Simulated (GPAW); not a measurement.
**Local fields in the sheet polarisability of MgO (honeycomb monolayer)**

Aim: the sheet polarisability of MgO (honeycomb monolayer), with and without local fields.

Program: GPAW 26.7.0. Level of theory: PBE and many-body steps on it, plane waves. Results are calculated unless marked as measured.

### Step 1. The structure

The cell holds 2 atoms: 1 Mg and 1 O. Its edges and angles: a = 3.299 Å, b = 3.299 Å, c = 11.400 Å, α = 90.0°, β = 90.0°, γ = 120.0°. Vacuum lies along c.

As a file:

```cif
data_structure
_symmetry_space_group_name_H-M 'P 1'
_symmetry_Int_Tables_number 1
_cell_length_a 3.2992
_cell_length_b 3.2992
_cell_length_c 11.4000
_cell_angle_alpha 90.000
_cell_angle_beta 90.000
_cell_angle_gamma 120.000
_cell_volume 107.46
loop_
_atom_site_label
_atom_site_type_symbol
_atom_site_fract_x
_atom_site_fract_y
_atom_site_fract_z
_atom_site_occupancy
Mg1 Mg 0.33333 0.66667 0.50003 1
O2 O 0.66667 0.33333 0.49996 1
```

The structure was relaxed with PBE. The runs that relaxed it are not among those shown.

### Step 2. Empty states on the mesh, 21×21×1 mesh, 142 bands

This step: GPAW 26.7.0; DFT, PBE, plane waves, PAW.

The sums over transitions need many empty states on a uniform mesh; this step solves for them.

The input, run.py:

```python
import json
import numpy as np
from gpaw.mpi import world
from gpaw import GPAW

calc = GPAW('gs.gpw').fixed_density(kpts={'size': (21, 21, 1), 'gamma': True},
    nbands=165,
    convergence={'bands': 142},
    txt='nscf.txt')
calc.write('full.gpw', mode='all')
res = {}
kpts = calc.get_ibz_k_points()
res['kpts'] = kpts
res['eigenvalues'] = [calc.get_eigenvalues(kpt=k) for k in range(len(kpts))]
res['n_electrons'] = calc.get_number_of_electrons()

if world.rank == 0:
    with open('result.json', 'w') as f:
        json.dump(res, f, default=lambda x: x.tolist())
```

Command:

```
$ mpirun -n 4 gpaw python run.py
```

Numbers of over 12 decimals in the logs are rounded to 6 here.

The program printed:

```text
Diagonalizing LCAO Hamiltonian
Converting LCAO to pw mode
convergence criteria:
- Maximum integral of absolute [eigenst]ate change: 4e-08 eV^2 / valence electron
maximum number of iterations: 100

SCF iterations
|iter     |     time |      energy | eigst |  dens |
|iter:   1|  |             | +4.61 |       |
|iter:   2|  |             | +3.35 |       |
|iter:   3|  |             | +2.24 |       |
[...]
|iter:  14|  |             | -6.96 |       |
|iter:  15|  |             | -7.39 |       |
|iter:  16|  |             | -7.75c|       |
SCF steps: 16
  __  _  _
 | _ |_)|_||  |
 |__||  | ||/\| - 26.7.0

Input parameters:
  mode=PW(ecut=600.0),
  convergence={'bands': 142},
  gpts=array([20, 20, 70]),
  kpts=MonkhorstPack(size=(21, 21, 1), gamma=True),
  maxiter=100,
  nbands=165,
  occupations=Occupations(name='fermi-dirac', width=0.001, fixmagmom=False),
  parallel={},
  xc=XC(name='PBE')
# Writing to full.gpw (mode='all')
  [... matrices ...]

timing:  # [seconds]
  Total: 0.163  # ━━━━━━━━━━━━━━━━━━━━━━━━━━━━━━━━━━━━━━━━━━━━━━━━━━━━━━━━━━━
```

The job ended after 3.4 min (4 MPI ranks of Arm Neoverse V1, shared host; peak memory 1.3 GiB; 14 min of CPU time).

Numbers from this step:

| Item | Value |
| --- | --- |
| gap | 3.375 eV |
| k of the valence top | 0.3333, 0.3333, 0 |
| k of the conduction bottom | 0, 0, 0 |
| least direct gap | 3.696 eV |
| k points computed | 48 |
| lowest point of the top converged band, above the valence top | 67.4575 eV |

On this mesh the gap is 3.375 eV.

### Step 3. RPA response

The response function is computed on a frequency grid, with local fields up to the given cutoff.

This step: linear response, RPA, on PBE, plane waves, PAW.

The input, run.py:

```python
import json
import numpy as np
from gpaw.mpi import world
from gpaw.response.df import DielectricFunction

df = DielectricFunction('full.gpw',
    ecut=50,
    nbands=142,
    eta=0.2,
    frequencies={'type': 'nonlinear', 'domega0': 0.05, 'omega2': 10.0},
    intraband=False,
    truncation='2D',
    txt='df.txt')
res = {'optical': {}, 'eels': []}
for d in 'x':
    y0, y = df.get_polarizability(direction=d, xc='RPA', filename=None)
    res['optical'][d] = [y0.real, y0.imag, y.real, y.imag]
res['w'] = df.get_frequencies()
for q_c in [[0.0476190476, 0, 0], [0.2380952381, 0, 0], [0.4761904762, 0, 0], [0.7619047619, 0, 0], [1.2380952381, 0, 0]]:
    res['eels'].append(df.get_eels_spectrum(q_c=q_c, xc='RPA', filename=None))

if world.rank == 0:
    with open('result.json', 'w') as f:
        json.dump(res, f, default=lambda x: x.tolist())
```

Command:

```
$ mpirun -n 4 gpaw python run.py
```

The program printed:

```text
Using integrator: PointIntegrator
NonLinearFrequencyDescriptor(from 0.000 to 142.759 eV, 414 points)
Nonperiodic BCs:  [False False  True]
Using integrator: PointIntegrator
NonLinearFrequencyDescriptor(from 0.000 to 142.759 eV, 414 points)
Nonperiodic BCs:  [False False  True]

Calculating chi0 body with:
    Ground state adapter containing:
    Number of spins: 1
    Number of kpoints: 441
    Number of irreducible kpoints: 48
    Number of completely occupied states: 8
    Number of partially occupied states: 8
    Occupied states memory: 3.41796875 M / cpu

    Linear response parametrization:
    q_c: [0.0, 0.0, 0.0]
    Number of frequency points: 414
    Planewave cutoff: 50.0
    Number of bands: 142
    Number of planewaves: 79
    Broadening (eta): 0.2
    comm.size: 4
    kncomm.size: 4
    blockcomm.size: 1

    Memory estimate of potentially large arrays:
        chi0_wGG: 39.425262 M / cpu
Integrating chi0 body.

Symmetries of q_c:
    Direct symmetries (Uq -> q): 6
    Indirect symmetries (TUq -> q): 6
In total 12 allowed symmetries.

  [... matrices ...]
48 groups of equivalent kpoints. 89.115646% reduction.

Integral kind: spectral function

Calculating chi0 optical extensions with:
    Ground state adapter containing:
    Number of spins: 1
    Number of kpoints: 441
    Number of irreducible kpoints: 48
    Number of completely occupied states: 8
    Number of partially occupied states: 8
    Occupied states memory: 3.41796875 M / cpu

    Linear response parametrization:
    Number of frequency points: 414
    Planewave cutoff: 50.0
    Number of bands: 142
    Number of planewaves: 79
    Broadening (eta): 0.2
Integrating chi0 head and wings.

Symmetries of q_c:
    Direct symmetries (Uq -> q): 6
    Indirect symmetries (TUq -> q): 6
In total 12 allowed symmetries.

  [... matrices ...]
48 groups of equivalent kpoints. 89.115646% reduction.

Integral kind: spectral function wings

Calculating chi0 body with:
    Ground state adapter containing:
    Number of spins: 1
    Number of kpoints: 441
    Number of irreducible kpoints: 48
    Number of completely occupied states: 8
    Number of partially occupied states: 8
    Occupied states memory: 3.41796875 M / cpu

    Linear response parametrization:
    q_c: [0.0476190476, 0.0, 0.0]
    Number of frequency points: 414
    Planewave cutoff: 50.0
    Number of bands: 142
    Number of planewaves: 79
    Broadening (eta): 0.2
    comm.size: 4
    kncomm.size: 4
    blockcomm.size: 1

    Memory estimate of potentially large arrays:
        chi0_wGG: 39.425262 M / cpu
Integrating chi0 body.

Symmetries of q_c:
    Direct symmetries (Uq -> q): 2
    Indirect symmetries (TUq -> q): 0
In total 2 allowed symmetries.

  [... matrices ...]
231 groups of equivalent kpoints. 47.619048% reduction.

Integral kind: spectral function

[... 4 further calls ...]
```

Wall time 2.3 min (4 MPI ranks); peak memory 1.7 GiB; 9.4 min of CPU time.

Numbers from this step:

```
static polarisability of the sheet (Å) : 0.4398
the same without local fields          : 0.4853
```

The static value is 0.44.

The Im polarisability of the sheet has structure finer than the step of the table below, so its rows give means over 1 eV, whole bins alone (the curve runs from 0 to 39.8 eV). Peaks (eV: height): xx, no local fields 4.0: 0.401, 7.6: 0.826, 10.0: 0.696, 12.0: 0.499, 16.0: 0.346; xx, local fields 4.2: 0.398, 7.8: 0.714, 10.6: 0.586, 12.2: 0.434, 16.2: 0.296.

RPA, broadening 0.2 eV. Im polarisability of the sheet against photon energy; means over each step:

```csv
photon energy (eV),"xx, no local fields (Å)","xx, local fields (Å)"
1,0.00443,0.00418
2,0.0121,0.0116
3,0.0518,0.0506
4,0.334,0.331
5,0.287,0.282
6,0.306,0.283
7,0.629,0.536
8,0.638,0.574
9,0.381,0.332
10,0.641,0.522
11,0.572,0.498
12,0.442,0.379
13,0.351,0.304
14,0.242,0.212
15,0.248,0.192
16,0.319,0.265
17,0.217,0.210
18,0.154,0.145
19,0.122,0.114
20,0.101,0.0938
21,0.0955,0.0826
22,0.0876,0.0781
23,0.0768,0.0672
24,0.0727,0.0578
25,0.0792,0.0566
26,0.0957,0.0636
27,0.116,0.0684
28,0.106,0.0858
29,0.0887,0.0928
30,0.0610,0.0825
31,0.0500,0.0619
32,0.0588,0.0646
33,0.0466,0.0623
34,0.0448,0.0543
35,0.0434,0.0576
36,0.0365,0.0532
37,0.0323,0.0484
38,0.0282,0.0430
39,0.0270,0.0377
```

### Step 4. RPA response, local-field cutoff (21×21×1 mesh, 142 bands, screening to 100 eV, broadening 0.2 eV)

run.py: that of step 3 with these lines changed.

```diff
@@ -6,3 +6,3 @@
 df = DielectricFunction('full.gpw',
-    ecut=50,
+    ecut=100,
     nbands=142,
@@ -18,3 +18,3 @@
 res['w'] = df.get_frequencies()
-for q_c in [[0.0476190476, 0, 0], [0.2380952381, 0, 0], [0.4761904762, 0, 0], [0.7619047619, 0, 0], [1.2380952381, 0, 0]]:
+for q_c in [[0.4761904762, 0, 0]]:
     res['eels'].append(df.get_eels_spectrum(q_c=q_c, xc='RPA', filename=None))
```

Command:

```
$ mpirun -n 4 gpaw python run.py
```

The program printed:

```text
Using integrator: PointIntegrator
NonLinearFrequencyDescriptor(from 0.000 to 142.759 eV, 414 points)
Nonperiodic BCs:  [False False  True]
Using integrator: PointIntegrator
NonLinearFrequencyDescriptor(from 0.000 to 142.759 eV, 414 points)
Nonperiodic BCs:  [False False  True]

Calculating chi0 body with:
    Ground state adapter containing:
    Number of spins: 1
    Number of kpoints: 441
    Number of irreducible kpoints: 48
    Number of completely occupied states: 8
    Number of partially occupied states: 8
    Occupied states memory: 3.41796875 M / cpu

    Linear response parametrization:
    q_c: [0.0, 0.0, 0.0]
    Number of frequency points: 414
    Planewave cutoff: 100.0
    Number of bands: 142
    Number of planewaves: 253
    Broadening (eta): 0.2
    comm.size: 4
    kncomm.size: 4
    blockcomm.size: 1

    Memory estimate of potentially large arrays:
        chi0_wGG: 404.353729 M / cpu
Integrating chi0 body.

Symmetries of q_c:
    Direct symmetries (Uq -> q): 6
    Indirect symmetries (TUq -> q): 6
In total 12 allowed symmetries.

  [... matrices ...]
48 groups of equivalent kpoints. 89.115646% reduction.

Integral kind: spectral function

Calculating chi0 optical extensions with:
    Ground state adapter containing:
    Number of spins: 1
    Number of kpoints: 441
    Number of irreducible kpoints: 48
    Number of completely occupied states: 8
    Number of partially occupied states: 8
    Occupied states memory: 3.41796875 M / cpu

    Linear response parametrization:
    Number of frequency points: 414
    Planewave cutoff: 100.0
    Number of bands: 142
    Number of planewaves: 253
    Broadening (eta): 0.2
Integrating chi0 head and wings.

Symmetries of q_c:
    Direct symmetries (Uq -> q): 6
    Indirect symmetries (TUq -> q): 6
In total 12 allowed symmetries.

  [... matrices ...]
48 groups of equivalent kpoints. 89.115646% reduction.

Integral kind: spectral function wings

Calculating chi0 body with:
    Ground state adapter containing:
    Number of spins: 1
    Number of kpoints: 441
    Number of irreducible kpoints: 48
    Number of completely occupied states: 8
    Number of partially occupied states: 8
    Occupied states memory: 3.41796875 M / cpu

    Linear response parametrization:
    q_c: [0.4761904762, 0.0, 0.0]
    Number of frequency points: 414
    Planewave cutoff: 100.0
    Number of bands: 142
    Number of planewaves: 246
    Broadening (eta): 0.2
    comm.size: 4
    kncomm.size: 4
    blockcomm.size: 1

    Memory estimate of potentially large arrays:
        chi0_wGG: 382.287964 M / cpu
Integrating chi0 body.

Symmetries of q_c:
    Direct symmetries (Uq -> q): 2
    Indirect symmetries (TUq -> q): 0
In total 2 allowed symmetries.

  [... matrices ...]
231 groups of equivalent kpoints. 47.619048% reduction.

Integral kind: spectral function
```

Run time: 59 s. Hardware: 4 MPI ranks; peak memory 4.5 GiB; 3.9 min of CPU time.

This step gave:

```yaml
static_polarisability_of_the_sheet_a: 0.4334
the_same_without_local_fields: 0.4853
```

The static value is 0.43.

The Im polarisability of the sheet has structure finer than the step of the table below, so its rows give means over 2 eV, whole bins alone (the curve runs from 0 to 39.8 eV). Peaks (eV: height): xx, no local fields 4.0: 0.401, 7.6: 0.826, 10.0: 0.696, 12.0: 0.499, 16.0: 0.346; xx, local fields 4.2: 0.374, 7.8: 0.713, 10.6: 0.589, 12.2: 0.439, 16.2: 0.296.

RPA, broadening 0.2 eV. Im polarisability of the sheet against photon energy; means over each step:

```csv
photon energy (eV),"xx, no local fields (Å)","xx, local fields (Å)"
2,0.0142,0.0128
4,0.265,0.246
6,0.351,0.314
8,0.585,0.515
10,0.591,0.495
12,0.429,0.378
14,0.263,0.225
16,0.292,0.246
18,0.156,0.149
20,0.102,0.0943
22,0.0893,0.0784
24,0.0737,0.0597
26,0.0929,0.0622
28,0.111,0.0851
30,0.0626,0.0820
32,0.0550,0.0645
34,0.0444,0.0551
36,0.0365,0.0514
38,0.0290,0.0424
```

### Step 5. RPA response, fewer bands (21×21×1 mesh, 13 bands, screening to 50 eV, broadening 0.2 eV)

run.py: that of step 4 with these lines changed.

```diff
@@ -6,4 +6,4 @@
 df = DielectricFunction('full.gpw',
-    ecut=100,
-    nbands=142,
+    ecut=50,
+    nbands=13,
     eta=0.2,
@@ -18,3 +18,3 @@
 res['w'] = df.get_frequencies()
-for q_c in [[0.4761904762, 0, 0]]:
+for q_c in []:
     res['eels'].append(df.get_eels_spectrum(q_c=q_c, xc='RPA', filename=None))
```

Command:

```
$ mpirun -n 4 gpaw python run.py
```

The program printed:

```text
Using integrator: PointIntegrator
NonLinearFrequencyDescriptor(from 0.000 to 82.956 eV, 375 points)
Nonperiodic BCs:  [False False  True]
Using integrator: PointIntegrator
NonLinearFrequencyDescriptor(from 0.000 to 82.956 eV, 375 points)
Nonperiodic BCs:  [False False  True]

Calculating chi0 body with:
    Ground state adapter containing:
    Number of spins: 1
    Number of kpoints: 441
    Number of irreducible kpoints: 48
    Number of completely occupied states: 8
    Number of partially occupied states: 8
    Occupied states memory: 3.41796875 M / cpu

    Linear response parametrization:
    q_c: [0.0, 0.0, 0.0]
    Number of frequency points: 375
    Planewave cutoff: 50.0
    Number of bands: 13
    Number of planewaves: 79
    Broadening (eta): 0.2
    comm.size: 4
    kncomm.size: 4
    blockcomm.size: 1

    Memory estimate of potentially large arrays:
        chi0_wGG: 35.711288 M / cpu
Integrating chi0 body.

Symmetries of q_c:
    Direct symmetries (Uq -> q): 6
    Indirect symmetries (TUq -> q): 6
In total 12 allowed symmetries.

  [... matrices ...]
48 groups of equivalent kpoints. 89.115646% reduction.

Integral kind: spectral function

Calculating chi0 optical extensions with:
    Ground state adapter containing:
    Number of spins: 1
    Number of kpoints: 441
    Number of irreducible kpoints: 48
    Number of completely occupied states: 8
    Number of partially occupied states: 8
    Occupied states memory: 3.41796875 M / cpu

    Linear response parametrization:
    Number of frequency points: 375
    Planewave cutoff: 50.0
    Number of bands: 13
    Number of planewaves: 79
    Broadening (eta): 0.2
Integrating chi0 head and wings.

Symmetries of q_c:
    Direct symmetries (Uq -> q): 6
    Indirect symmetries (TUq -> q): 6
In total 12 allowed symmetries.

  [... matrices ...]
48 groups of equivalent kpoints. 89.115646% reduction.

Integral kind: spectral function wings
```

Elapsed: 4.8 s, on 4 MPI ranks; peak memory 1.2 GiB.

Numbers from this step:

- static polarisability of the sheet (Å): 0.3473
- the same without local fields: 0.3563

### Step 6. RPA response, scissors (21×21×1 mesh, 142 bands, screening to 50 eV, broadening 0.2 eV)

run.py: that of step 5 with these lines changed.

```diff
@@ -7,3 +7,3 @@
     ecut=50,
-    nbands=13,
+    nbands=142,
     eta=0.2,
@@ -12,2 +12,3 @@
     truncation='2D',
+    eshift=1.5,
     txt='df.txt')
```

Command:

```
$ mpirun -n 4 gpaw python run.py
```

The program printed:

```text
Using integrator: PointIntegrator
NonLinearFrequencyDescriptor(from 0.000 to 142.759 eV, 414 points)
Nonperiodic BCs:  [False False  True]
Using integrator: PointIntegrator
NonLinearFrequencyDescriptor(from 0.000 to 142.759 eV, 414 points)
Nonperiodic BCs:  [False False  True]

Calculating chi0 body with:
    Ground state adapter containing:
    Number of spins: 1
    Number of kpoints: 441
    Number of irreducible kpoints: 48
    Number of completely occupied states: 8
    Number of partially occupied states: 8
    Occupied states memory: 3.41796875 M / cpu

[...]
Ground state adapter containing:
    Number of spins: 1
    Number of kpoints: 441
    Number of irreducible kpoints: 48
    Number of completely occupied states: 8
    Number of partially occupied states: 8
    Occupied states memory: 3.41796875 M / cpu

    Linear response parametrization:
    Number of frequency points: 414
    Planewave cutoff: 50.0
    Number of bands: 142
    Number of planewaves: 79
    Broadening (eta): 0.2
Integrating chi0 head and wings.

Symmetries of q_c:
    Direct symmetries (Uq -> q): 6
    Indirect symmetries (TUq -> q): 6
In total 12 allowed symmetries.

  [... matrices ...]
48 groups of equivalent kpoints. 89.115646% reduction.

Integral kind: spectral function wings
```

Wall time 15 s (4 MPI ranks); peak memory 1.5 GiB; 61 s of CPU time.

Numbers from this step:

```yaml
static_polarisability_of_the_sheet_a: 0.3721
the_same_without_local_fields: 0.4098
```

The static value is 0.37.

### Step 7. RPA response, unknown integration mode (21×21×1 mesh, 142 bands, screening to 30 eV, broadening 0.2 eV)

run.py: that of step 6 with these lines changed.

```diff
@@ -6,3 +6,3 @@
 df = DielectricFunction('full.gpw',
-    ecut=50,
+    ecut=30,
     nbands=142,
@@ -12,3 +12,3 @@
     truncation='2D',
-    eshift=1.5,
+    integrationmode='gaussian',
     txt='df.txt')
```

Command:

```
$ mpirun -n 4 gpaw python run.py
```

The program printed:

```text

--- the script ended with ---
ValueError: Integration mode "gaussian" not implemented.
```

Elapsed: 12 s, on 4 MPI ranks; peak memory 0.65 GiB.

The run stopped with an error after 12 s.

The program's words: ValueError: Integration mode "gaussian" not implemented.

The fault put into this input: unknown integration mode.

### Step 8. The runs together

Times are wall times on 4 MPI ranks of Arm Neoverse V1, shared host, good to a factor of about two.

The polarisability of a sheet is α = (ε − 1) L / 4π, with L the height of the cell, and does not depend on L.

```csv
run,static polarisability (Å),without local fields,time
RPA response,0.44,0.49,2.3 min
"RPA response, local-field cutoff (21×21×1 mesh, 142 bands, screening to 100 eV, broadening 0.2 eV)",0.43,0.49,59 s
"RPA response, fewer bands (21×21×1 mesh, 13 bands, screening to 50 eV, broadening 0.2 eV)",0.35,0.36,4.8 s
"RPA response, scissors (21×21×1 mesh, 142 bands, screening to 50 eV, broadening 0.2 eV)",0.37,0.41,15 s
```

### Step 9. Summary of results

```yaml
rpa_response: static polarisability (Å) 0.44
rpa_response_local_field_cutoff_21x21x1_mesh_142_bands_screening_to_100_ev_broadening_0p2_ev: static polarisability (Å) 0.43
rpa_response_fewer_bands_21x21x1_mesh_13_bands_screening_to_50_ev_broadening_0p2_ev: static polarisability (Å) 0.35
rpa_response_scissors_21x21x1_mesh_142_bands_screening_to_50_ev_broadening_0p2_ev: static polarisability (Å) 0.37
```

What this shows: In the optical limit the electronic static polarisability (Å) is 0.44, against 0.49 without local fields. RPA response, local-field cutoff (21×21×1 mesh, 142 bands, screening to 100 eV, broadening 0.2 eV): static polarisability (Å) = 0.43. RPA response, fewer bands (21×21×1 mesh, 13 bands, screening to 50 eV, broadening 0.2 eV): static polarisability (Å) = 0.35. RPA response, scissors (21×21×1 mesh, 142 bands, screening to 50 eV, broadening 0.2 eV): static polarisability (Å) = 0.37. ε(0) converges slowly with a Γ-centred mesh, and this one is not shown settled. Unless a shift is named, the levels are those of the density functional, and only a kernel with a long-range part can bind an exciton.

[Paths, hosts, dates, memory and timing lines, banners, echoed tables and standing remarks are left out of the program output.]

[Logs are printed without paths, hosts, clocks, repeated set-up lines and the standing remarks that a program may print on its own settings, such as how far it seeks lower states.]

[Runs of the session that timed out or met a known fault of the program may be left out.]

[Hosts, paths, dates, database ids (printed as entryN), source tags and the programs' standing remarks are cut or masked in the printed files.]
